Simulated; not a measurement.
# IrCl3 bilayer (AB) in a perpendicular field

Wanted: the out-of-plane response of the IrCl3 bilayer (AB). A positive field points along +c.

Main program and level: unnamed code; plane-wave DFT, PBEsol-D3(BJ), built-in PAW.

## (1) The structure

The cell holds 16 atoms: 12 Cl and 4 Ir. Its edges and angles: a = 6.028 Å, b = 6.028 Å, c = 48.198 Å, α = 90.0°, β = 90.0°, γ = 120.0°. Regions: layer 1: IrCl3, 8 atoms (6 Cl and 2 Ir); layer 2: IrCl3, 8 atoms (6 Cl and 2 Ir). Vacuum lies along c.

## (2) Relaxing the slab

The starting cell is a guess, so the in-plane lattice and the atoms are relaxed first, with the slab cut off from its images along the normal.

The input, input.yaml:

```yaml
crystal:
  lattice:
    - [6.02825, 0.0, 0.0]
    - [-3.014125, 5.2206176404, 0.0]
    - [0.0, 0.0, 48.1977639977]
  atoms:
    - { symbol: Cl, position: [0.64, 0.0, 0.4108074391] }
    - { symbol: Cl, position: [0.0, 0.64, 0.4108074391] }
    - { symbol: Cl, position: [0.36, 0.36, 0.4108074391] }
    - { symbol: Ir, position: [0.3333333333, 0.6666666667, 0.4393241355] }
    - { symbol: Ir, position: [0.6666666667, 0.3333333333, 0.4393241355] }
    - { symbol: Cl, position: [0.36, 0.0, 0.4678408318] }
    - { symbol: Cl, position: [0.0, 0.36, 0.4678408318] }
    - { symbol: Cl, position: [0.64, 0.64, 0.4678408318] }
    - { symbol: Cl, position: [0.3066666667, 0.3333333333, 0.5321591682] }
    - { symbol: Cl, position: [0.6666666667, 0.9733333333, 0.5321591682] }
    - { symbol: Cl, position: [0.0266666667, 0.6933333333, 0.5321591682] }
    - { symbol: Ir, position: [0.0, 0.0, 0.5606758645] }
    - { symbol: Ir, position: [0.3333333333, 0.6666666667, 0.5606758645] }
    - { symbol: Cl, position: [0.0266666667, 0.3333333333, 0.5891925609] }
    - { symbol: Cl, position: [0.6666666667, 0.6933333333, 0.5891925609] }
    - { symbol: Cl, position: [0.3066666667, 0.9733333333, 0.5891925609] }
  periodic: [true, true, false]
kpoints:
  mp_grid: { grid: [6, 6, 1] }
hamiltonian:
  xc: pbesol
  dispersion: d3bj
scf:
  occupations: { method: fermi_dirac, width: 0.05 }
  convergence: { dr2_threshold: 1.0e-09 }
relax:
  f_tol: 0.004
  max_steps: 90
  cell: {}
output:
  write_potential: true
  write_density: true
  volumetric_format: npy
```

Started as:

```sh
$ dft run input.yaml --threads 4 --pin off --max-ram 12288MiB --backend cpu --events-out ev --progress --plain --runs-dir out
```

Numbers of over 12 decimals in the logs are rounded to 6 here.

The program printed:

```text
Warning: relax.cell: scf.convergence.dr2_threshold = 1e-9 eV is looser than the 4.62592426104e-10 eV advised for a relaxation that steers and ends on the stress (1e-10 eV for each atom of the cell: 16, times the square of relax.cell.stress_2d_tol = 0.05 N/m over 18.6 Å (the atoms' height at the walk's start and 5 Å past either face), 2.688e-2 GPa, over a crystal's default 0.05). What an SCF threshold leaves in a stress goes as its square root, and in the free energy as the threshold itself, and one threshold admits the most on a small cell: [figures from the program's tests cut] Set scf.convergence.dr2_threshold to 4.62592426104e-10 eV or tighter. [rest of the remark cut]
Engine: dft, aarch64-unknown-linux-gnu
Pseudopotentials: kind: paw
Pseudopotential: Cl, paw, valence charge 7, recommended cutoff 420 eV (normal), Cl.paw
Pseudopotential: Ir, paw, valence charge 17, recommended cutoff 420 eV (normal), Ir.paw
Functional definition: PBEsol
  exchange = pbesol_x
  correlation = pbesol_c
Crystal: 16 atoms, lattice volume = 1516.841 Å³
Basis set: ecut = 420 eV, 29567 PW (Γ), exchange–correlation on 90×90×648 points (8 copies of the dense FFT grid, shifted against one another)
Bands: 92, of which v1, the nominal top of the filled ones, is band 76 counted from 1 (75 counted from 0)
Symmetry: 6 space group operations
Space group: P-3 (ITA 147), of the structure as read, at distance tolerance 1.1e-4 Å
k-points: 8 of 36
Non-local potential: Cl, projectors of the file, l = 0: 2, l = 1: 2, l = 2: 2
Non-local potential: Ir, projectors of the file, l = 0: 3, l = 1: 2, l = 2: 2, l = 3: 1
PAW form: soft (Blöchl's): semilocal exchange-correlation on the pseudo side does not see the compensation charge
PAW frozen core: Cl, regenerated for the run's functional, and the local potential with it (the file was generated under x = pbe(κ = 0.804, μ = 0.219515), c = pbe(β = 0.066725))
PAW frozen core: Ir, regenerated for the run's functional, and the local potential with it (the file was generated under x = pbe(κ = 0.804, μ = 0.219515), c = pbe(β = 0.066725))
PAW one-centre angular grid: Cl, 110 points (default); XC on 64 Gauss nodes
PAW one-centre angular grid: Ir, 590 points (default); XC on 64 Gauss nodes
Initial density: superposition of atomic densities (neutral atoms: chi_scale 0, normalization atom), corrected by the library's trained network
Initial wavefunctions: pseudopotential atomic-orbital guess
Functional: x = pbesol(κ = 0.804, μ = 0.123457), c = pbesol(β = 0.046)
SCF iter   1: F=—  HF=-59936.305866 eV  |F-HF|=—  |Δ(HF+E_count)|=         —  Δρ=2.56e-3  dr2=1.42e-1  ethr=1.77e-3  ⟨swp⟩=12.8  Hψ=4674  notcnv=0  defer=15
preconditioner: auto → Resta (q_TF=auto, 1.859 Å⁻¹)  ε∞=2.1  [insulator: Δε(μ)=1.798 eV  Ē_g=9.798 eV  σ=0.050 eV  W_gap=1.00  n_scr=154 (ndim 8)  ℏωp=10.4 eV  f_vac=0.749  D(μ)=0.00/eV (n_scr^D=0)  ε∞_Penn≈2.1  vacuum switching on, ρ_ref=7.0e-3 e/Å³]
SCF iter   2: F=—  HF=-59936.288782 eV  |F-HF|=—  |Δ(HF+E_count)|=   1.71e-2  Δρ=1.41e-3  dr2=4.60e-2  ethr=9.35e-5  ⟨swp⟩=4.6  Hψ=1990  notcnv=0  defer=28
SCF iter   3: F=—  HF=-59936.282776 eV  |F-HF|=—  |Δ(HF+E_count)|=   6.01e-3  Δρ=6.15e-4  dr2=5.57e-3  ethr=3.02e-5  ⟨swp⟩=2.6  Hψ=1302  notcnv=0  defer=28
SCF iter   4: F=—  HF=-59936.284041 eV  |F-HF|=—  |Δ(HF+E_count)|=   1.26e-3  Δρ=2.08e-4  dr2=6.65e-4  ethr=3.66e-6  ⟨swp⟩=2.5  Hψ=1255  notcnv=0  defer=28
SCF iter   5: F=—  HF=-59936.284488 eV  |F-HF|=—  |Δ(HF+E_count)|=   4.47e-4  Δρ=1.19e-4  dr2=5.09e-4  ethr=4.37e-7  ⟨swp⟩=2.1  Hψ=1216  notcnv=0  defer=28
SCF iter   6: F=—  HF=-59936.284425 eV  |F-HF|=—  |Δ(HF+E_count)|=   6.22e-5  Δρ=2.30e-5  dr2=6.54e-6  ethr=3.35e-7  ⟨swp⟩=3.0  Hψ=1278  notcnv=0  defer=28
SCF iter   7: F=—  HF=-59936.285152 eV  |F-HF|=—  |Δ(HF+E_count)|=   7.27e-4  Δρ=1.23e-5  dr2=7.35e-6  ethr=4.30e-9  ⟨swp⟩=3.0  Hψ=1640  notcnv=0  defer=28
SCF iter   8: F=—  HF=-59936.285153 eV  |F-HF|=—  |Δ(HF+E_count)|=   4.05e-7  Δρ=4.06e-6  dr2=3.68e-7  ethr=4.30e-9  ⟨swp⟩=2.8  Hψ=1027  notcnv=0  defer=28
SCF iter   9: F=—  HF=-59936.285153 eV  |F-HF|=—  |Δ(HF+E_count)|=   1.87e-7  Δρ=1.43e-6  dr2=2.74e-8  ethr=2.42e-10  ⟨swp⟩=2.8  Hψ=1342  notcnv=0  defer=28
SCF iter  10: F=—  HF=-59936.285153 eV  |F-HF|=—  |Δ(HF+E_count)|=   3.28e-8  Δρ=3.15e-7  dr2=1.71e-9  ethr=1.80e-11  ⟨swp⟩=3.1  Hψ=1612  notcnv=0  defer=28
SCF iter  11: F=-59936.285153 eV  HF=-59936.285153 eV  |F-HF|=1.00e-9  |Δ(HF+E_count)|=   1.08e-9  Δρ=8.31e-8  dr2=1.55e-10  ethr=1.00e-12  ⟨swp⟩=10.2  Hψ=5351  notcnv=0
SCF 1 converged in 11 iterations: F = -59936.285153 eV  dr2 = 1.55e-10
  greatest PAW one-centre occupation: 1.000 electrons in one spin orbital (limit 2), on the Ir atom at site 11 (counted from 0), in its partial waves of l = 0
relax step   1: F+E_penalty+E_count = -59936.28515306 eV  Δ(F+E_penalty+E_count) = +0.000e0 eV  max|allowed force component| = 7.445e-1 eV/Å  Δτ_max = 0.0000 Å  P = -4.268 N/m  Ω = 1516.841 Å³  fix = [c, alpha, beta]  reactions: c -0.000 N/m  (11 SCF iters, accepted)
Crystal: 16 atoms, lattice volume = 1494.618 Å³
Basis set: ecut = 420 eV, 29045 PW (Γ), exchange–correlation on 90×90×648 points (8 copies of the dense FFT grid, shifted against one another)
Initial density: handed on by an earlier stage of this run
Initial wavefunctions: those handed on with the density
iter 1 solved again at ethr=2.44e-4 eV; its pass at ethr=3.10e-3 eV (dr2=3.71e-1 eV) is discarded
SCF iter   1: F=—  HF=-59936.792998 eV  |F-HF|=—  |Δ(HF+E_count)|=         —  Δρ=9.69e-3  dr2=3.79e-1  ethr=2.44e-4  ⟨swp⟩=6.8  Hψ=4027  notcnv=0  defer=1
preconditioner: auto → Resta (q_TF=auto, 1.864 Å⁻¹)  ε∞=2.1  [insulator: Δε(μ)=2.047 eV  Ē_g=10.165 eV  σ=0.050 eV  W_gap=1.00  n_scr=154 (ndim 8)  ℏωp=10.5 eV  f_vac=0.757  D(μ)=0.00/eV (n_scr^D=0)  ε∞_Penn≈2.1  vacuum switching on, ρ_ref=7.5e-3 e/Å³]
SCF iter   2: F=—  HF=-59936.719895 eV  |F-HF|=—  |Δ(HF+E_count)|=   7.31e-2  Δρ=4.61e-3  dr2=8.30e-2  ethr=2.44e-4  ⟨swp⟩=3.2  Hψ=1254  notcnv=0  defer=6
SCF iter   3: F=—  HF=-59936.719331 eV  |F-HF|=—  |Δ(HF+E_count)|=   5.64e-4  Δρ=1.57e-3  dr2=7.70e-2  ethr=5.46e-5  ⟨swp⟩=4.9  Hψ=1960  notcnv=0  defer=6
SCF iter   4: F=—  HF=-59936.705616 eV  |F-HF|=—  |Δ(HF+E_count)|=   1.37e-2  Δρ=2.87e-4  dr2=7.03e-4  ethr=5.07e-5  ⟨swp⟩=2.2  Hψ=1031  notcnv=0  defer=12
SCF iter   5: F=—  HF=-59936.706668 eV  |F-HF|=—  |Δ(HF+E_count)|=   1.05e-3  Δρ=1.69e-4  dr2=6.15e-4  ethr=4.62e-7  ⟨swp⟩=3.1  Hψ=1667  notcnv=0  defer=12
[...]
SCF 3 converged in 12 iterations: F = -59936.786364 eV  dr2 = 2.25e-10
relax step   3: F+E_penalty+E_count = -59936.78636386 eV  Δ(F+E_penalty+E_count) = -7.907e-2 eV  max|allowed force component| = 5.443e-2 eV/Å  Δτ_max = 0.1937 Å  P = +0.089 N/m  Ω = 1496.335 Å³  energy of the carried Pulay correction = +4.170e-4 eV  fix = [c, alpha, beta]  reactions: c +0.000 N/m  (12 SCF iters, accepted)
[...]
relax step   4: F+E_penalty+E_count = -59936.78852769 eV  Δ(F+E_penalty+E_count) = -2.164e-3 eV  max|allowed force component| = 1.680e-2 eV/Å  Δτ_max = 0.0139 Å  P = +0.016 N/m  Ω = 1496.358 Å³  energy of the carried Pulay correction = +4.165e-4 eV  fix = [c, alpha, beta]  reactions: c +0.000 N/m  (10 SCF iters, accepted)
[...]
relax step   5: F+E_penalty+E_count = -59936.78861255 eV  Δ(F+E_penalty+E_count) = -8.487e-5 eV  max|allowed force component| = 2.594e-3 eV/Å  Δτ_max = 0.0023 Å  P = +0.010 N/m  Ω = 1496.665 Å³  energy of the carried Pulay correction = +4.103e-4 eV  fix = [c, alpha, beta]  reactions: c +0.000 N/m  (8 SCF iters, accepted)
Initial wavefunctions: pseudopotential atomic-orbital guess (no wavefunctions were taken with the density)
iter 1 solved again at ethr=1.91e-7 eV; its pass at ethr=3.10e-3 eV (dr2=2.90e-4 eV) is discarded
SCF iter   1: F=—  HF=-59936.787500 eV  |F-HF|=—  |Δ(HF+E_count)|=         —  Δρ=9.91e-6  dr2=2.39e-7  ethr=1.91e-7  ⟨swp⟩=6.8  Hψ=8269  notcnv=0  defer=1
preconditioner: auto → Resta (q_TF=auto, 1.864 Å⁻¹)  ε∞=2.1  [insulator: Δε(μ)=1.975 eV  Ē_g=10.182 eV  σ=0.050 eV  W_gap=1.00  n_scr=154 (ndim 8)  ℏωp=10.5 eV  f_vac=0.763  D(μ)=0.00/eV (n_scr^D=0)  ε∞_Penn≈2.1  vacuum switching on, ρ_ref=7.5e-3 e/Å³]
SCF iter   2: F=—  HF=-59936.788151 eV  |F-HF|=—  |Δ(HF+E_count)|=   6.51e-4  Δρ=4.91e-6  dr2=6.03e-8  ethr=1.57e-10  ⟨swp⟩=4.8  Hψ=2306  notcnv=0
SCF iter   3: F=—  HF=-59936.788151 eV  |F-HF|=—  |Δ(HF+E_count)|=   4.09e-9  Δρ=1.58e-6  dr2=1.83e-8  ethr=3.97e-11  ⟨swp⟩=2.6  Hψ=1512  notcnv=0
SCF iter   4: F=—  HF=-59936.788151 eV  |F-HF|=—  |Δ(HF+E_count)|=  6.40e-10  Δρ=5.38e-7  dr2=6.57e-9  ethr=1.20e-11  ⟨swp⟩=2.6  Hψ=1527  notcnv=0
SCF iter   5: F=-59936.788151 eV  HF=-59936.788151 eV  |F-HF|=1.16e-9  |Δ(HF+E_count)|=  5.82e-10  Δρ=1.47e-7  dr2=1.85e-10  ethr=1.00e-12  ⟨swp⟩=22.2  Hψ=6412  notcnv=0
SCF 6 converged in 5 iterations: F = -59936.788151 eV  dr2 = 1.85e-10
relax step   6: F+E_penalty+E_count = -59936.78815092 eV  Δ(F+E_penalty+E_count) = +4.616e-4 eV  max|allowed force component| = 2.596e-3 eV/Å  Δτ_max = 0.0000 Å  P = +0.013 N/m  Ω = 1496.665 Å³  fix = [c, alpha, beta]  reactions: c +0.000 N/m  stress off target by 1.29e-2 N/m on what of the cell is left free  SCF on the basis re-selected at this cell (its energy is not comparable with the rows above)  (5 SCF iters)
basis re-selected at this cell: Δ(F+E_penalty+E_count) = +4.616e-4 eV, ΔP = +0.002 N/m vs the last step (what re-selecting the basis moved, of the pressure what is left beyond the Pulay correction that the steps carried, after the strain that the cell walked since its last selection, with what the two solves' SCF thresholds leave and, on support functions, any second-order correction that the steps lacked; it is no m [...]
WARN: The input density's exchange-correlation potential varies sharply where the density is thin. Do not read a vacuum level from v_tot or v_xc, or from such a field of the output density. On a cell that repeats whose density bears no net charge and no dipole along the vacuum's axis use v_es (v_loc + v_h of the components); under efield.dipole_correction with no amplitude use v_es + v_field, which holds any external [...]
SCF converged after 5 iterations
Free energy (F): -59936.788151 eV
Harris-Foulkes:  -59936.788151 eV  (|F-HF|=1.16e-9)
Internal energy: -59936.788151 eV  (E = F + TS)
E sigma→0 (E₀):  -59936.788151 eV
Fermi energy:    -5.021475 eV
--- Per-component energies (eV) ---
  E_band       = -3517.002357
  E_kinetic    = 4431.648044
  E_local      = -600047.793603  (includes V_loc(G=0)·N_el)
  E_nonlocal   = 655.529613
  E_hartree    = 297499.301391
  E_xc         = -2331.332354
  E_vxc        = -2647.008233  (∫ρ·V_xc dr)
  E_paw        = -44058.113294  (= ΣΔE_a)
  E_vpaw       = -907.984242  (= ΣTr[D̂ρ^β])
  E_aug_tail   = 0.001349  (compensation charges beyond the density's cutoff)
  E_ewald      = 283914.850403
  E_disp       = -2.882024  (pairwise vdW)
  E_core_change = 2.002324  (= ΣΔE_core)
  E_smearing   = -0.000000  (= −TS)
  E_closure    = -0.000000  (closes the sum)
  Σ components = -59936.788151   (vs F -59936.788151, Δ=0.00e0)
--- Forces (eV/Å), atoms counted from 1 ---
  atom   1  Cl    -0.00063182    -0.00011467     0.00049036
  atom   2  Cl     0.00041522    -0.00048984     0.00049036
  atom   3  Cl     0.00021660     0.00060451     0.00049036
  atom   4  Ir    -0.00000000     0.00000000    -0.00259611
  atom   5  Ir    -0.00000000     0.00000000    -0.00097214
  atom   6  Cl    -0.00031174    -0.00019231     0.00008871
  atom   7  Cl     0.00032242    -0.00017382     0.00008871
  atom   8  Cl    -0.00001068     0.00036613     0.00008871
  atom   9  Cl     0.00031174     0.00019231    -0.00008871
  atom  10  Cl    -0.00032242     0.00017382    -0.00008871
  atom  11  Cl     0.00001068    -0.00036613    -0.00008871
  atom  12  Ir     0.00000000    -0.00000000     0.00097214
  atom  13  Ir     0.00000000     0.00000000     0.00259611
  atom  14  Cl     0.00063182     0.00011467    -0.00049036
  atom  15  Cl    -0.00041522     0.00048984    -0.00049036
  atom  16  Cl    -0.00021660    -0.00060451    -0.00049036
  max |Σ_I F_I| component: 2.39e-18 eV/Å
--- 2D stress c σ (N/m, compression-positive) ---
        0.012889       0.000000       0.000000
       -0.000000       0.012889      -0.000000
        0.000000      -0.000000       0.000000
  P = ½ c Tr σ = 0.0129 N/m
--- Band table (eV; the first three rows and the last of 8) ---
  k-point 0: bands = [... 72 lower, -6.2205, -6.2205, -6.1672, -6.1672, -3.9168, -3.9168, -3.7624, -3.7624, ... 12 higher]
  k-point 1: bands = [... 72 lower, -6.2607, -6.2429, -6.1925, -6.1369, -3.9439, -3.9013, -3.7942, -3.7808, ... 12 higher]
  k-point 2: bands = [... 72 lower, -6.2267, -6.1950, -6.0744, -6.0514, -4.0008, -3.9249, -3.8423, -3.8141, ... 12 higher]
  k-point 7: bands = [... 72 lower, -6.1909, -6.1290, -6.1290, -6.0804, -3.9564, -3.9564, -3.8291, -3.6907, ... 12 higher]
  ° read free of the cell's end (the report's vacuum.weakly_bound_levels)
--- Relaxed structure (5 steps of the walk, 5 accepted, 1 SCFs on fresh bases) ---
  F+E_penalty+E_count = -59936.78815092 eV   max|allowed force component| = 2.596e-3 eV/Å   (the final SCF, on the basis selected at the relaxed cell)
  cell:  # Å, volume = 1496.6651 Å³
    - [5.988024, 4.581111352334278e-19, 0]
    - [-2.994012, 5.185781, 0]
    - [0, 0, 48.1977639977]
  atoms:
    - { symbol: Cl, position: [0.648906, -0.00068685, 0.417479] }
    - { symbol: Cl, position: [0.00068685, 0.649593, 0.417479] }
    - { symbol: Cl, position: [0.350407, 0.351094, 0.417479] }
    - { symbol: Ir, position: [0.333333, 0.666667, 0.444231] }
    - { symbol: Ir, position: [0.666667, 0.333333, 0.444067] }
    - { symbol: Cl, position: [0.348303, 0.00100104, 0.470489] }
    - { symbol: Cl, position: [-0.00100104, 0.347302, 0.470489] }
    - { symbol: Cl, position: [0.652698, 0.651697, 0.470489] }
    - { symbol: Cl, position: [0.318364, 0.332332, 0.529511] }
    - { symbol: Cl, position: [0.667668, 0.986032, 0.529511] }
    - { symbol: Cl, position: [0.013968, 0.681636, 0.529511] }
    - { symbol: Ir, position: [-2.1708012487025986e-17, 2.510839029003511e-17, 0.555933] }
    - { symbol: Ir, position: [0.333333, 0.666667, 0.555769] }
    - { symbol: Cl, position: [0.017761, 0.334020, 0.582521] }
    - { symbol: Cl, position: [0.665980, 0.683740, 0.582521] }
    - { symbol: Cl, position: [0.316260, 0.982239, 0.582521] }
```

Elapsed: 2.2 min, on 4 threads of Arm Neoverse V1, shared host; peak memory 3.5 GiB; 8.6 min of CPU time.

The steps of the relaxation:

| step | energy less that of the first step (eV) | largest force component (eV/Å) | volume (Å³) |
| --- | --- | --- | --- |
| 1 | 0.0000 | 0.7445 | 1516.84 |
| 2 | -0.4221 | 0.1414 | 1494.62 |
| 3 | -0.5012 | 0.0544 | 1496.33 |
| 4 | -0.5034 | 0.0168 | 1496.36 |
| 5 | -0.5035 | 0.0026 | 1496.66 |
| 6* | -0.5030 | 0.0026 | 1496.66 |

Relaxation steps marked * repeat the geometry before them on a plane-wave basis chosen anew for their cell, so energy and pressure can jump there.

Forces are held to the 6 operations that the run works with; a distortion that breaks them can't arise in this run.

| cell as run | before | after | change |
| --- | --- | --- | --- |
| a (Å) | 6.028 | 5.988 | -0.7 % |
| b (Å) | 6.028 | 5.988 | -0.7 % |

The atoms that moved most (Å, along periodic axes as changes of fractional coordinates times the final cell, across vacuum about the mean position):

| atom | dx | dy | dz | length |
| --- | --- | --- | --- | --- |
| Cl14 | -0.055 | 0.004 | -0.322 | 0.326 |
| Cl1 | 0.055 | -0.004 | 0.322 | 0.326 |
| Cl3 | -0.031 | -0.046 | 0.322 | 0.326 |
| Cl16 | 0.031 | 0.046 | -0.322 | 0.326 |
| Cl2 | -0.025 | 0.050 | 0.322 | 0.326 |
| Cl15 | 0.025 | -0.050 | -0.322 | 0.326 |
| Ir4 | 0.000 | 0.000 | 0.236 | 0.236 |
| Ir13 | 0.000 | 0.000 | -0.236 | 0.236 |

The relaxed structure:

```cif
data_structure
_symmetry_space_group_name_H-M 'P 1'
_symmetry_Int_Tables_number 1
_cell_length_a 5.9880
_cell_length_b 5.9880
_cell_length_c 48.1978
_cell_angle_alpha 90.000
_cell_angle_beta 90.000
_cell_angle_gamma 120.000
_cell_volume 1496.67
loop_
_atom_site_label
_atom_site_type_symbol
_atom_site_fract_x
_atom_site_fract_y
_atom_site_fract_z
_atom_site_occupancy
Cl1 Cl 0.64891 0.99931 0.41748 1
Cl2 Cl 0.00069 0.64959 0.41748 1
Cl3 Cl 0.35041 0.35109 0.41748 1
Ir4 Ir 0.33333 0.66667 0.44423 1
Ir5 Ir 0.66667 0.33333 0.44407 1
Cl6 Cl 0.34830 0.00100 0.47049 1
Cl7 Cl 0.99900 0.34730 0.47049 1
Cl8 Cl 0.65270 0.65170 0.47049 1
Cl9 Cl 0.31836 0.33233 0.52951 1
Cl10 Cl 0.66767 0.98603 0.52951 1
Cl11 Cl 0.01397 0.68164 0.52951 1
Ir12 Ir 0.00000 0.00000 0.55593 1
Ir13 Ir 0.33333 0.66667 0.55577 1
Cl14 Cl 0.01776 0.33402 0.58252 1
Cl15 Cl 0.66598 0.68374 0.58252 1
Cl16 Cl 0.31626 0.98224 0.58252 1
```

This step gave:

| Item | Value |
| --- | --- |
| gap on the k-mesh | 1.975 eV |

The lattice constant a goes from 6.028 to 5.988 Å.

(Part 1 of 4 ends here.)

[Logs are printed without paths, hosts, clocks, repeated set-up lines and the standing remarks that a program may print on its own settings, such as how far it seeks lower states.]

[Hosts, paths, dates, database ids (printed as entryN), source tags and the programs' standing remarks are cut or masked in the printed files.]

[Maps of the electrostatic potential energy from the program leave out the sawtooth potential of an applied field or a dipole correction, so their vacuum need not be flat; planar profiles and work functions include it.]
